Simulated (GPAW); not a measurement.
**LiCl (honeycomb monolayer): G0W0 on several meshes in GPAW**

How does the mesh move the gap of LiCl (honeycomb monolayer)?

Main program and level: GPAW 26.7.0; LDA and many-body steps on it, plane waves.

Most raw output is cut from this account.

### Step 1. Starting point

The cell holds 2 atoms: 1 Li and 1 Cl. Cell: a = 3.889 Å, b = 3.889 Å, c = 11.400 Å, α = 90.0°, β = 90.0°, γ = 120.0°. Vacuum lies along c.

Structure file:

```
Li Cl
1.0
     3.88897    0.00000    0.00000
    -1.94449    3.36795    0.00000
     0.00000    0.00000   11.40000
Li Cl
1 1
Direct
  0.33333 0.66667 0.49946
  0.66667 0.33333 0.50054
```

The structure was relaxed with LDA. The runs that relaxed it are not among those shown.

### Step 2. Empty states on the mesh, 9×9×1 mesh, 252 bands

This step: GPAW 26.7.0; DFT, LDA, plane waves, PAW.

The sums over transitions need many empty states on a uniform mesh; this step solves for them.

run.py reads:

```python
import json
import numpy as np
from gpaw.mpi import world
from gpaw import GPAW

calc = GPAW('gs.gpw').fixed_density(kpts={'size': (9, 9, 1), 'gamma': True},
    nbands=294,
    convergence={'bands': 252},
    txt='nscf.txt')
calc.write('full.gpw', mode='all')
res = {}
kpts = calc.get_ibz_k_points()
res['kpts'] = kpts
res['eigenvalues'] = [calc.get_eigenvalues(kpt=k) for k in range(len(kpts))]
res['n_electrons'] = calc.get_number_of_electrons()

if world.rank == 0:
    with open('result.json', 'w') as f:
        json.dump(res, f, default=lambda x: x.tolist())
```

The run is started by

```sh
$ mpirun -n 4 gpaw python run.py
```

Elapsed: 3.3 min, on 4 MPI ranks of Arm Neoverse V1, shared host; peak memory 1.4 GiB; 13 min of CPU time.

This step gave:

| Property | Result |
| --- | --- |
| gap | 5.941 eV |
| k of the valence top | 0.3333, 0.3333, 0 |
| k of the conduction bottom | 0, 0, 0 |
| least direct gap | 6.095 eV |
| k points computed | 12 |
| lowest point of the top converged band, above the valence top | 83.7919 eV |

On this mesh the gap is 5.941 eV.

### Step 3. 9×9×1

Now the one-shot GW correction: screening in the RPA, then the self-energy of the levels asked for.

This step: G0W0 on LDA, plane waves, PAW.

run.py reads:

```python
import json
import numpy as np
from gpaw.mpi import world
from gpaw.response.g0w0 import G0W0

gw = G0W0('full.gpw',
    filename='gw',
    kpts=[0, 6],
    bands=(2, 6),
    ecut=48,
    nbands=112,
    truncation='2D',
    integrate_gamma='sphere',
    q0_correction=True,
    frequencies={'type': 'nonlinear', 'domega0': 0.15, 'omega2': 15.0},
    eta=0.1,
    nblocksmax=True)
gw.calculate()
res = {mode: {k: v for k, v in r.items() if k != 'sigma_eskwn'}
       for mode, r in gw.all_results.items()}

if world.rank == 0:
    with open('result.json', 'w') as f:
        json.dump(res, f, default=lambda x: x.tolist())
```

The run is started by

```sh
$ mpirun -n 4 gpaw python run.py
```

Run time: 1.9 min. Hardware: 4 MPI ranks; peak memory 1.7 GiB.

Numbers from this step:

- G0W0 gap on the points computed: 9.773 eV
- least direct G0W0 gap on the computed points: 9.783 eV
- Z at the valence top: 0.8357
- Z at the conduction bottom: 0.9191
- starting gap on the mesh: 5.941 eV
- k of the valence top: 0.3333, 0.3333, 0
- k of the conduction bottom: 0, 0, 0

The gap on the mesh goes from 5.94 eV to 9.77 eV, a correction of +3.83 eV.

### Step 4. Empty states on the mesh, 6×6×1 mesh, 122 bands

This step: DFT, LDA, plane waves, PAW.

run.py reads:

```python
import json
import numpy as np
from gpaw.mpi import world
from gpaw import GPAW

calc = GPAW('gs.gpw').fixed_density(kpts={'size': (6, 6, 1), 'gamma': True},
    nbands=142,
    convergence={'bands': 122},
    txt='nscf.txt')
calc.write('full.gpw', mode='all')
res = {}
kpts = calc.get_ibz_k_points()
res['kpts'] = kpts
res['eigenvalues'] = [calc.get_eigenvalues(kpt=k) for k in range(len(kpts))]
res['n_electrons'] = calc.get_number_of_electrons()

if world.rank == 0:
    with open('result.json', 'w') as f:
        json.dump(res, f, default=lambda x: x.tolist())
```

The run is started by

```sh
$ mpirun -n 4 gpaw python run.py
```

Wall time 46 s (4 MPI ranks); peak memory 1 GiB.

Numbers from this step:

| Property | Result |
| --- | --- |
| gap | 5.941 eV |
| k of the valence top | 0.3333, 0.3333, 0 |
| k of the conduction bottom | 0, 0, 0 |
| least direct gap | 6.095 eV |
| k points computed | 7 |
| lowest point of the top converged band, above the valence top | 52.6099 eV |

On this mesh the gap is 5.941 eV.

### Step 5. 6×6×1

This step: G0W0 on LDA, plane waves, PAW.

run.py reads:

```python
import json
import numpy as np
from gpaw.mpi import world
from gpaw.response.g0w0 import G0W0

gw = G0W0('full.gpw',
    filename='gw',
    kpts=[0, 4],
    bands=(2, 6),
    ecut=48,
    nbands=112,
    truncation='2D',
    integrate_gamma='sphere',
    q0_correction=True,
    frequencies={'type': 'nonlinear', 'domega0': 0.15, 'omega2': 15.0},
    eta=0.1,
    nblocksmax=True)
gw.calculate()
res = {mode: {k: v for k, v in r.items() if k != 'sigma_eskwn'}
       for mode, r in gw.all_results.items()}

if world.rank == 0:
    with open('result.json', 'w') as f:
        json.dump(res, f, default=lambda x: x.tolist())
```

The run is started by

```sh
$ mpirun -n 4 gpaw python run.py
```

Wall time 36 s (4 MPI ranks); peak memory 1.2 GiB; 2.4 min of CPU time.

Numbers from this step:

| Item | Value |
| --- | --- |
| G0W0 gap on the points computed | 9.777 eV |
| least direct G0W0 gap on the computed points | 9.784 eV |
| Z at the valence top | 0.8405 |
| Z at the conduction bottom | 0.9157 |
| starting gap on the mesh | 5.941 eV |
| k of the valence top | 0.3333, 0.3333, 0 |
| k of the conduction bottom | 0, 0, 0 |

Against G0W0 in GPAW (9×9×1 mesh, 112 bands, screening to 48 eV, full frequency, Hilbert transform), the gap moves by +0.004 eV.

### Step 6. Side by side

Times are wall times on 4 MPI ranks of Arm Neoverse V1, shared host, good to a factor of about two.

```tsv
run	mesh	bands	screening cutoff (eV)	DFT gap (eV)	gap on the mesh (eV)	direct (eV)	time
9×9×1	9×9×1	112	48	5.941	9.773	9.783	1.9 min
6×6×1	6×6×1	112	48	5.941	9.777	9.784	36 s
```

### Step 7. Results

* 9×9×1: 9.773 eV
* 6×6×1: 9.777 eV
* known limits: not at the basis limit

**Reading.** 6×6×1: +0.004 eV against 9×9×1. Bands and cutoff are finite, so the gap is not at the basis limit. The miss can reach some tenths of an eV and take either sign; the mesh is an error of its own. These stock PAW sets were not made for GW. In the G0W0 runs levels were corrected at 2 k points alone, so a gap called «on the mesh» is the least over those, and an edge elsewhere would be missed.

[Paths, hosts, dates, memory and timing lines, banners, echoed tables and standing remarks are left out of the program output.]

[Logs are printed without paths, hosts, clocks, repeated set-up lines and the standing remarks that a program may print on its own settings, such as how far it seeks lower states.]

[Runs of the session that timed out or met a known fault of the program may be left out.]

[Hosts, paths, dates, database ids (printed as entryN), source tags and the programs' standing remarks are cut or masked in the printed files.]
